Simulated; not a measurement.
## Stretching the linear C chain

Wanted: energy, moment and open channels of the linear C chain from 12 % compression to 30 % stretch.

Main program and level: unnamed code; DFT PBE, plane waves, PAW; relaxation of a chain's period, in the first sound run; inputs show where later runs differ.

### Step 1. Set-up

The cell holds 1 atom: 1 C. Its edges and angles: a = 7.500 Å, b = 7.500 Å, c = 1.414 Å, α = 90.0°, β = 90.0°, γ = 90.0°. Vacuum lies along a and b. The structure's axis is c.

### Step 2. Relaxation of atoms and period

Band widths follow the bond lengths, so the chain is relaxed first. The atoms and the third cell vector are free; the box across stays fixed as vacuum. Moments are seeded so that a magnetic state can form if it lies lower. A Fermi-Dirac smearing is set since the result may be a metal. The pressure printed is a third of the stress's trace over the whole box, vacuum included; only the stress along the axis is relaxed.

The input, input.yaml:

```yaml
crystal:
  lattice:
    - [7.5, 0.0, 0.0]
    - [0.0, 7.5, 0.0]
    - [0.0, 0.0, 1.4136]
  atoms:
    - { symbol: C, position: [0.5, 0.5, 0.0], spin: 0.3 }
magnetization:
  spin_polarized: true
kpoints:
  mp_grid: { grid: [1, 1, 57] }
scf:
  occupations: { method: fermi_dirac, width: 0.05 }
hamiltonian:
  xc: pbe
relax:
  cell: { fix: [a, b, alpha, beta, gamma] }
  max_steps: 60
```

Command:

```bash
dft run input.yaml --threads 4 --pin off --max-ram 8192MiB --backend cpu --events-out ev --progress --plain --runs-dir out
```

Numbers of over 12 decimals in the logs are rounded to 6 here.

Log:

```text
Engine: dft, aarch64-unknown-linux-gnu
Pseudopotentials: kind: paw
Pseudopotential: C, paw, valence charge 4, recommended cutoff 420 eV (normal), C.paw
Functional definition: PBE
  parameter kappa = 0.804
  parameter beta = 0.066725
  exchange = pbe_x(kappa = kappa, mu = beta*pi^2/3)
  correlation = pbe_c(beta = beta)
Crystal: 1 atoms, lattice volume = 79.515 Å³
Basis set: ecut = 420 eV, 1581 PW (Γ), exchange–correlation on 108×108×20 points (8 copies of the dense FFT grid, shifted against one another)
Bands: 7, of which v1, the nominal top of the filled ones, is band 2 counted from 1 (1 counted from 0)
Symmetry: 16 space group operations
Space group: P4/mmm (ITA 123), of the structure as read, at distance tolerance 4.3e-5 Å
Magnetic group: BNS 123.339 (UNI 999), of the structure as read, at distance tolerance 4.3e-5 Å
k-points: 29 of 57
Non-local potential: C, projectors of the file, l = 0: 2, l = 1: 2, l = 2: 1
PAW form: soft (Blöchl's): semilocal exchange-correlation on the pseudo side does not see the compensation charge
PAW one-centre angular grid: C, 110 points (default); XC on 64 Gauss nodes
Initial density: superposition of atomic densities (neutral atoms: chi_scale 0, normalization atom)
Starting moments: Σ|m| = 0.3 μB on 1 of 1 site
Initial wavefunctions: pseudopotential atomic-orbital guess
Functional: x = pbe(κ = 0.804, μ = 0.219515), c = pbe(β = 0.066725)
SCF iter   1: F=—  HF=-249.711465 eV  |F-HF|=—  |Δ(HF+E_count)|=         —  Δρ=2.01e-2 (↑1.34e-2 ↓2.01e-2)  dr2=7.48e-1  dr2_m=2.95e-2  M=0.041 μB ∫|m|=0.043 μB  β_m=0.30  ethr=3.10e-3  ⟨swp⟩=6.2  Hψ=3228  notcnv=0
preconditioner: auto → none  [insulator: Δε(μ)=0.434 eV  Ē_g=16.226 eV  σ=0.050 eV  W_gap=0.55  n_scr=8 (ndim 8)  ℏωp=7.2 eV  f_vac=0.680  D(μ)=0.41/eV (n_scr^D=4)  ε∞_Penn≈1.2]
SCF iter   2: F=—  HF=-249.503551 eV  |F-HF|=—  |Δ(HF+E_count)|=   2.08e-1  Δρ=1.22e-2 (↑8.33e-3 ↓1.22e-2)  dr2=2.18e-1  dr2_m=1.57e-2  M=0.036 μB ∫|m|=0.037 μB  β_m=0.30  ethr=3.10e-3  ⟨swp⟩=2.9  Hψ=1193  notcnv=0  defer=30
SCF iter   3: F=—  HF=-249.434977 eV  |F-HF|=—  |Δ(HF+E_count)|=   6.86e-2  Δρ=4.55e-3 (↑4.55e-3 ↓3.76e-3)  dr2=8.30e-3  dr2_m=7.98e-3  M=0.034 μB ∫|m|=0.035 μB  β_m=0.30  ethr=3.10e-3  ⟨swp⟩=2.1  Hψ=727  notcnv=0  defer=30
SCF iter   4: F=—  HF=-249.438199 eV  |F-HF|=—  |Δ(HF+E_count)|=   3.22e-3  Δρ=2.61e-3 (↑2.15e-3 ↓2.61e-3)  dr2=5.02e-4  dr2_m=4.05e-3  M=0.032 μB ∫|m|=0.033 μB  β_m=0.30  ethr=2.07e-4  ⟨swp⟩=2.7  Hψ=694  notcnv=0  defer=43
SCF iter   5: F=—  HF=-249.439758 eV  |F-HF|=—  |Δ(HF+E_count)|=   1.56e-3  Δρ=1.74e-3 (↑1.74e-3 ↓1.72e-3)  dr2=5.59e-6  dr2_m=2.18e-3  M=0.030 μB ∫|m|=0.030 μB  β_m=0.30  ethr=1.26e-5  ⟨swp⟩=2.6  Hψ=577  notcnv=0  defer=43
SCF iter   6: F=—  HF=-249.440697 eV  |F-HF|=—  |Δ(HF+E_count)|=   9.39e-4  Δρ=1.31e-3 (↑1.29e-3 ↓1.31e-3)  dr2=6.82e-7  dr2_m=1.23e-3  M=0.027 μB ∫|m|=0.027 μB  β_m=0.30  ethr=1.40e-7  ⟨swp⟩=2.2  Hψ=710  notcnv=0  defer=42
SCF iter   7: F=—  HF=-249.441223 eV  |F-HF|=—  |Δ(HF+E_count)|=   5.27e-4  Δρ=9.98e-4 (↑9.98e-4 ↓9.97e-4)  dr2=1.62e-9  dr2_m=7.25e-4  M=0.023 μB ∫|m|=0.023 μB  β_m=0.30  ethr=1.70e-8  ⟨swp⟩=2.2  Hψ=511  notcnv=0  defer=42
Mixer restart at iter 7: flushing history
spin-set hold released at iteration 7 (site moments contracting): the magnetisation degrees of freedom join the quasi-Newton model from the next iteration; the mixer history was flushed
SCF iter   8: F=—  HF=-249.441537 eV  |F-HF|=—  |Δ(HF+E_count)|=   3.14e-4  Δρ=7.80e-4 (↑7.80e-4 ↓7.80e-4)  dr2=9.77e-10  dr2_m=4.44e-4  M=0.020 μB ∫|m|=0.020 μB  β_m=0.60  ethr=4.06e-11  ⟨swp⟩=3.6  Hψ=679  notcnv=0  defer=42
SCF iter   9: F=—  HF=-249.442087 eV  |F-HF|=—  |Δ(HF+E_count)|=   5.49e-4  Δρ=1.73e-4 (↑1.73e-4 ↓1.73e-4)  dr2=1.52e-10  dr2_m=2.18e-5  M=0.006 μB ∫|m|=0.006 μB  β_m=0.82  ethr=2.44e-11  ⟨swp⟩=4.2  Hψ=749  notcnv=0  defer=42
SCF iter  10: F=—  HF=-249.442121 eV  |F-HF|=—  |Δ(HF+E_count)|=   3.42e-5  Δρ=3.46e-5 (↑3.45e-5 ↓3.46e-5)  dr2=1.79e-10  dr2_m=8.69e-7  M=0.001 μB ∫|m|=0.001 μB  β_m=0.91  ethr=3.80e-12  ⟨swp⟩=4.6  Hψ=781  notcnv=0  defer=42
SCF iter  11: F=—  HF=-249.442122 eV  |F-HF|=—  |Δ(HF+E_count)|=   1.49e-6  Δρ=3.13e-6 (↑3.13e-6 ↓2.80e-6)  dr2=1.87e-10  dr2_m=6.39e-9  M=-0.000 μB ∫|m|=0.000 μB  β_m=0.96  ethr=3.80e-12  ⟨swp⟩=4.6  Hψ=972  notcnv=0
SCF iter  12: F=—  HF=-249.442122 eV  |F-HF|=—  |Δ(HF+E_count)|=   8.73e-9  Δρ=4.54e-7 (↑4.54e-7 ↓2.68e-7)  dr2=1.49e-10  dr2_m=7.64e-11  M=0.000 μB ∫|m|=0.000 μB  β_m=0.79  ethr=3.80e-12  ⟨swp⟩=3.0  Hψ=799  notcnv=0
SCF iter  13: F=—  HF=-249.442122 eV  |F-HF|=—  |Δ(HF+E_count)|=  5.48e-11  Δρ=1.67e-7 (↑1.63e-7 ↓1.67e-7)  dr2=2.23e-14  dr2_m=1.99e-11  M=0.000 μB ∫|m|=0.000 μB  β_m=0.82  ethr=3.72e-12  ⟨swp⟩=2.0  Hψ=681  notcnv=0
SCF iter  14: F=-249.442122 eV  HF=-249.442122 eV  |F-HF|=1.14e-13  |Δ(HF+E_count)|=  4.10e-11  Δρ=1.78e-8 (↑1.78e-8 ↓1.70e-8)  dr2=6.87e-15  dr2_m=2.18e-13  M=0.000 μB ∫|m|=0.000 μB  ethr=1.00e-12  ⟨swp⟩=2.0  Hψ=677  notcnv=0
WARN: the starting moments were not kept: the SCF closed with an absolute magnetisation of 7.0e-7 μB, where they sum to 0.3 μB in size (1 site). That is at most 0.1 of that sum. Measured as dr2_m measures the in/out step, that magnetisation stands 2.4e-13 eV from none, at or under the dr2_threshold of 1.0e-7 eV: it is no larger than a step whose dr2_m would equal this threshold. The system may hold no moment; this SC [...]
SCF 1 converged in 14 iterations: F = -249.442122 eV  dr2 = 6.87e-15
  greatest PAW one-centre occupation: 0.628 electrons in one spin orbital (limit 2), on the C atom at site 0 (counted from 0), in its partial waves of l = 0
relax step   1: F+E_penalty+E_count = -249.44212248 eV  Δ(F+E_penalty+E_count) = +0.000e0 eV  max|allowed force component| = 0.000e0 eV/Å  Δτ_max = 0.0000 Å  P = -6.616 GPa  Ω = 79.515 Å³  fix = [a, b, alpha, beta, gamma]  reactions: a +0.018, b +0.018 GPa  (14 SCF iters, dr2 threshold 1.00e-7 eV, accepted)
Crystal: 1 atoms, lattice volume = 75.639 Å³
Basis set: ecut = 420 eV, 1501 PW (Γ), exchange–correlation on 108×108×20 points (8 copies of the dense FFT grid, shifted against one another)
Initial density: handed on by an earlier stage of this run
Starting moments: Σ|m| = 0.3 μB on 1 of 1 site; this step starts from the density that it was given
Initial wavefunctions: those handed on with the density
iter 1 solved again at ethr=1.73e-3 eV; its pass at ethr=3.10e-3 eV (dr2=6.93e-2 eV) is discarded
[...]
SCF iter   6: F=-249.958714 eV  HF=-249.958714 eV  |F-HF|=1.22e-8  |Δ(HF+E_count)|=   4.55e-7  Δρ=4.52e-6 (↑4.50e-6 ↓4.52e-6)  dr2=1.76e-9  dr2_m=1.19e-8  M=0.000 μB ∫|m|=0.000 μB  β_m=0.96  ethr=2.14e-10  ⟨swp⟩=4.3  Hψ=956  notcnv=0
iter 7 did not close the SCF: its close was put off for a magnetic moment that had not settled (scf_convergence_deferred on its scf_iter line)
SCF iter   7: F=-249.958714 eV  HF=-249.958714 eV  |F-HF|=1.73e-11  |Δ(HF+E_count)|=   2.41e-8  Δρ=3.48e-7 (↑3.48e-7 ↓3.05e-7)  dr2=7.00e-11  dr2_m=3.65e-11  M=0.000 μB ∫|m|=0.000 μB  β_m=0.93  ethr=4.40e-11  ⟨swp⟩=1.5  Hψ=1160  notcnv=0
SCF iter   8: F=-249.958714 eV  HF=-249.958714 eV  |F-HF|=5.12e-13  |Δ(HF+E_count)|=  5.72e-11  Δρ=3.46e-8 (↑3.46e-8 ↓2.84e-8)  dr2=3.75e-13  dr2_m=4.71e-13  M=0.000 μB ∫|m|=0.000 μB  ethr=1.75e-12  ⟨swp⟩=1.0  Hψ=1104  notcnv=0
the starting moments were not kept: the SCF closed with an absolute magnetisation of 4.9e-7 μB, where they sum to 0.3 μB in size (1 site). That is at most 0.1 of that sum. Measured as dr2_m measures the in/out step, that magnetisation stands 1.4e-13 eV from none, at or under the dr2_threshold of 1.0e-7 eV: it is no larger than a step whose dr2_m would equal this threshold.
SCF 3 converged in 8 iterations: F = -249.958714 eV  dr2 = 3.75e-13
  greatest PAW one-centre occupation: 0.697 electrons in one spin orbital (limit 2), on the C atom at site 0 (counted from 0), in its partial waves of l = 0
relax step   3: F+E_penalty+E_count = -249.95871386 eV  Δ(F+E_penalty+E_count) = -1.302e-1 eV  max|allowed force component| = 0.000e0 eV/Å  Δτ_max = 0.0000 Å  P = +0.530 GPa  Ω = 71.762 Å³  energy of the carried Pulay correction = +2.330e-3 eV  fix = [a, b, alpha, beta, gamma]  reactions: a +0.033, b +0.033 GPa  (8 SCF iters, dr2 threshold 1.00e-7 eV, accepted)
[...]
relax step   4: F+E_penalty+E_count = -249.96041454 eV  Δ(F+E_penalty+E_count) = -1.701e-3 eV  max|allowed force component| = 0.000e0 eV/Å  Δτ_max = 0.0000 Å  P = +0.009 GPa  Ω = 72.160 Å³  energy of the carried Pulay correction = +2.201e-3 eV  fix = [a, b, alpha, beta, gamma]  reactions: a +0.033, b +0.033 GPa  (7 SCF iters, dr2 threshold 1.00e-7 eV, accepted)
[...]
relax step   5: F+E_penalty+E_count = -249.95914738 eV  Δ(F+E_penalty+E_count) = +1.267e-3 eV  max|allowed force component| = 0.000e0 eV/Å  Δτ_max = 0.0000 Å  P = -0.015 GPa  Ω = 72.160 Å³  fix = [a, b, alpha, beta, gamma]  reactions: a +0.013, b +0.013 GPa  stress off target by 7.21e-2 GPa on what of the cell is left free  SCF on the basis re-selected at this cell (its energy is not comparable with the rows above)  (5 SCF iters)
[...]
relax step   6: F+E_penalty+E_count = -249.95915804 eV  Δ(F+E_penalty+E_count) = -1.065e-5 eV  max|allowed force component| = 0.000e0 eV/Å  Δτ_max = 0.0000 Å  P = +0.008 GPa  Ω = 72.141 Å³  energy of the carried Pulay correction = +6.447e-6 eV  fix = [a, b, alpha, beta, gamma]  reactions: a +0.013, b +0.013 GPa  (6 SCF iters, dr2 threshold 1.30e-8 eV, accepted)
iter 1 solved again at ethr=7.34e-8 eV; its pass at ethr=3.10e-3 eV (dr2=2.94e-6 eV) is discarded
SCF iter   1: F=—  HF=-249.959146 eV  |F-HF|=—  |Δ(HF+E_count)|=         —  Δρ=7.31e-7 (↑7.31e-7 ↓7.31e-7)  dr2=1.34e-10  dr2_m=2.74e-13  M=0.000 μB ∫|m|=0.000 μB  β_m=0.30  ethr=7.34e-8  ⟨swp⟩=3.3  Hψ=4434  notcnv=0
eigensolver tolerance schedule: the retry pair's looser diagonalisation over-reported the residual by 21861.63 of it (diagonalisation noise at 1.07 of the residual, at the tolerance the schedule requests for it); recorded, not acted on — ethr = c·dr2/N_el stays at c = 1.0e-1
preconditioner: auto → none  [insulator: Δε(μ)=0.742 eV  Ē_g=19.161 eV  σ=0.050 eV  W_gap=0.75  n_scr=12 (ndim 8)  ℏωp=8.7 eV  f_vac=0.734  D(μ)=0.53/eV (n_scr^D=4)  ε∞_Penn≈1.2]
SCF iter   2: F=—  HF=-249.959146 eV  |F-HF|=—  |Δ(HF+E_count)|=   2.72e-8  Δρ=4.96e-7 (↑4.95e-7 ↓4.96e-7)  dr2=6.30e-11  dr2_m=9.57e-14  M=0.000 μB ∫|m|=0.000 μB  β_m=0.58  ethr=3.36e-12  ⟨swp⟩=3.1  Hψ=625  notcnv=0
SCF iter   3: F=—  HF=-249.959146 eV  |F-HF|=—  |Δ(HF+E_count)|=  2.38e-10  Δρ=1.14e-7 (↑1.07e-7 ↓1.14e-7)  dr2=1.54e-11  dr2_m=5.39e-14  M=0.000 μB ∫|m|=0.000 μB  β_m=0.49  ethr=1.58e-12  ⟨swp⟩=2.3  Hψ=522  notcnv=0
SCF iter   4: F=-249.959146 eV  HF=-249.959146 eV  |F-HF|=1.82e-12  |Δ(HF+E_count)|=  3.33e-12  Δρ=4.51e-8 (↑3.69e-8 ↓4.51e-8)  dr2=3.86e-12  dr2_m=3.41e-14  M=0.000 μB ∫|m|=0.000 μB  ethr=1.00e-12  ⟨swp⟩=4.8  Hψ=1007  notcnv=0
the starting moments were not kept: the SCF closed with an absolute magnetisation of 1.8e-7 μB, where they sum to 0.3 μB in size (1 site). That is at most 0.1 of that sum. Measured as dr2_m measures the in/out step, that magnetisation stands 2.2e-14 eV from none, at or under the dr2_threshold of 1.0e-11 eV: it is no larger than a step whose dr2_m would equal this threshold.
SCF 7 converged in 4 iterations: F = -249.959146 eV  dr2 = 3.86e-12
relax step   7: F+E_penalty+E_count = -249.95914607 eV  Δ(F+E_penalty+E_count) = +1.196e-5 eV  max|allowed force component| = 0.000e0 eV/Å  Δτ_max = 0.0000 Å  P = +0.008 GPa  Ω = 72.141 Å³  fix = [a, b, alpha, beta, gamma]  reactions: a +0.013, b +0.013 GPa  stress off target by 1.21e-3 GPa on what of the cell is left free  SCF on the basis re-selected at this cell (its energy is not comparable with the rows above)  (4 SCF iters)
basis re-selected at this cell: Δ(F+E_penalty+E_count) = +1.196e-5 eV, ΔP = +0.000 GPa vs the last step (what re-selecting the basis moved, of the pressure what is left beyond the Pulay correction that the steps carried, after the strain that the cell walked since its last selection, with what the two solves' SCF thresholds leave and, on support functions, any second-order correction that the steps lacked; it is no measure of the basis error at this ecutwfc). This SCF's stress stands 1.21e-3 GPa from its target on what of the cell is left free (relax.cell.stress_tol is 5.00e-2 GPa) and its largest allowed force component is 0.00e0 eV/Å (relax.f_tol is 1.00e-2 eV/Å): [rest of the remark cut]
SCF converged after 4 iterations
Magnetization: 0.0000 μB (2.0000 up, 2.0000 down)
Absolute magnetization: 0.0000 μB (∫|ρ↑−ρ↓|, with the PAW one-centre terms)
Spin contamination: 0.0000 ħ² per cell (⟨S²⟩ above its minimum at these occupations)
Per-site moments (μB) at R_I (Å): [(6.321165474888179e-8, 0.529038)]
Free energy (F): -249.959146 eV
Harris-Foulkes:  -249.959146 eV  (|F-HF|=1.82e-12)
Internal energy: -249.955200 eV  (E = F + TS)
E sigma→0 (E₀):  -249.957173 eV
Entropy (-TS):   -0.003946 eV (-3.946 meV/atom)
Fermi energy:    -3.929300 eV
--- Per-component energies (eV) ---
  E_band       = -48.247190
  E_kinetic    = 88.451185
  E_local      = -462.316646  (includes V_loc(G=0)·N_el)
  E_nonlocal   = 27.911891
  E_hartree    = 181.071619
  E_xc         = -46.660843
  E_vxc        = -57.552397  (∫ρ·V_xc dr)
  E_paw        = -99.421736  (= ΣΔE_a)
  E_vpaw       = -6.884434  (= ΣTr[D̂ρ^β])
  E_aug_tail   = 0.000008  (compensation charges beyond the density's cutoff)
  E_ewald      = 61.009323
  E_smearing   = -0.003946  (= −TS)
  E_closure    = 0.000000  (closes the sum)
  Σ components = -249.959146   (vs F -249.959146, Δ=0.00e0)
--- Forces (eV/Å), atoms counted from 1 ---
  atom   1  C      0.00000000    -0.00000000     0.00000000
  max |Σ_I F_I| component: 1.10e-29 eV/Å
--- Stress (GPa, compression-positive) ---
        0.013066       0.000000       0.000000
        0.000000       0.013066       0.000000
        0.000000       0.000000      -0.001206
  P = ⅓ Tr σ = 0.0083 GPa (0.083 kbar)
--- Relaxed structure (5 steps of the walk, 5 accepted, 2 SCFs on fresh bases) ---
  F+E_penalty+E_count = -249.95914607 eV   max|allowed force component| = 0.000e0 eV/Å   (the final SCF, on the basis selected at the relaxed cell)
  cell:  # Å, volume = 72.1415 Å³
    - [7.5, 0.0, 0.0]
    - [0.0, 7.5, 0.0]
    - [0.0, 0.0, 1.282516]
  atoms:
    - { symbol: C, position: [0.5, 0.5, 0.0] }
```

Run time: 4.4 s. Hardware: 4 threads of Arm Neoverse V2, shared host; peak memory 0.3 GiB.

Step by step:

```
step  energy less that of the first step (eV)  largest force component (eV/Å)  pressure (GPa)  volume (Å³)
   1                                   0.0000                          0.0000           -6.62        79.52
   2                                  -0.3864                          0.0000           -3.76        75.64
   3                                  -0.5166                          0.0000            0.53        71.76
   4                                  -0.5183                          0.0000            0.01        72.16
  5*                                  -0.5170                          0.0000           -0.02        72.16
   6                                  -0.5170                          0.0000            0.01        72.14
  7*                                  -0.5170                          0.0000            0.01        72.14
```

Relaxation steps marked * repeat the geometry before them on a plane-wave basis chosen anew for their cell, so energy and pressure can jump there.

```
cell as run  before  after  change
      c (Å)   1.414  1.283  -9.3 %
```

The relaxed structure:

```cif
data_structure
_symmetry_space_group_name_H-M 'P 1'
_symmetry_Int_Tables_number 1
_cell_length_a 7.5000
_cell_length_b 7.5000
_cell_length_c 1.2825
_cell_angle_alpha 90.000
_cell_angle_beta 90.000
_cell_angle_gamma 90.000
_cell_volume 72.14
loop_
_atom_site_label
_atom_site_type_symbol
_atom_site_fract_x
_atom_site_fract_y
_atom_site_fract_z
_atom_site_occupancy
C1 C 0.50000 0.50000 0.00000 1
```

Numbers from this step:

| Quantity | Value |
| --- | --- |
| energy at zero smearing | -249.9572 eV |
| cell length along the wire | 1.283 Å |

The cell's length comes to 1.283 Å with no moment.

(Part 1 of 3 ends here.)

[Logs are printed without paths, hosts, clocks, repeated set-up lines and the standing remarks that a program may print on its own settings, such as how far it seeks lower states.]

[Hosts, paths, dates, database ids (printed as entryN), source tags and the programs' standing remarks are cut or masked in the printed files.]
